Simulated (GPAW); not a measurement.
Entries from a set of simulations; values are calculated unless marked as measured.

### Near-edge structure at the N K edge of wurtzite (GaN)₁₋ₓ(InN)ₓ at x = 0.25

The cell holds 16 atoms: 6 Ga, 8 N and 2 In. Cell: a = 6.556 Å, b = 5.678 Å, c = 5.314 Å, α = 90.0°, β = 90.0°, γ = 90.0°. 16-atom wurtzite cell, 2 of 8 Ga sites taken by In at random, lattice constants typed for the ends and interpolated (Vegard), atoms relaxed.

| Item | Value |
| --- | --- |
| method | X-ray absorption from dipole matrix elements to empty bands, plane-wave PAW PBE (and 2 further levels or steps) |
| program | GPAW 26.7.0 |
| settings of one run | absorber element N, edge K, core hole XCH, cutoff 500 eV, 3×3×3 k-mesh, smearing width 0.04 eV, charge keyword -1 e, hole distance 5.314 Å, k mesh spectrum 4×4×4, empty bands 103, core width tabulated 0.1163 eV |
| cost | 6 runs, 7.7 min in all on 4 MPI ranks of Arm Neoverse V2, shared host (the runs of this entry) |
| notes | The holes are only 5.3 Å apart, so the shape is probably not converged with cell size; no larger cell was run here. The mesh is coarse (0.30 Å⁻¹ between points), so small maxima may be mesh ripples. |
| absorber and edge | N K, atom 2 of the ground-state input (counted from 1) |
| surroundings | 2 Ga at 1.95 Å, 1 Ga at 1.96 Å and 1 In at 2.11 Å (distorted tetrahedral) |
| highest intensity below 16 eV | 5.8 eV above the zero, height 3.08 |
| photon energy of the zero, with the added terms | 398.1 eV (raw 405.9 eV; uncertain by a few eV) |

The N K edge of atom 2, with 2 Ga at 1.95 Å, 1 Ga at 1.96 Å and 1 In at 2.11 Å (distorted tetrahedral), has its highest intensity of the first 16 eV at 5.8 eV above the zero, near 404 eV in photon energy (uncertain by a few eV), 3.1 times the mean level of the first 20 eV (Gaussian full width 0.9 eV up to 4 eV, rising linearly to 3.5 eV at 25 eV). At the N K edge of atom 2 polarisation matters most near 7.8 eV, where the curves differ by 1.0 on this scale.

[Hosts, paths, dates, database ids (printed as entryN), source tags and the programs' standing remarks are cut or masked in the printed files.]

[Lists of maxima count a maximum above −3 eV only where it reaches 4 % of the highest in the window and stands out from its surroundings by 2 % of it (1.5 % where it reaches 55 %); shoulders and weaker maxima are passed over, and of the rest the first, up to two pre-edge ones and the few strongest are named.]
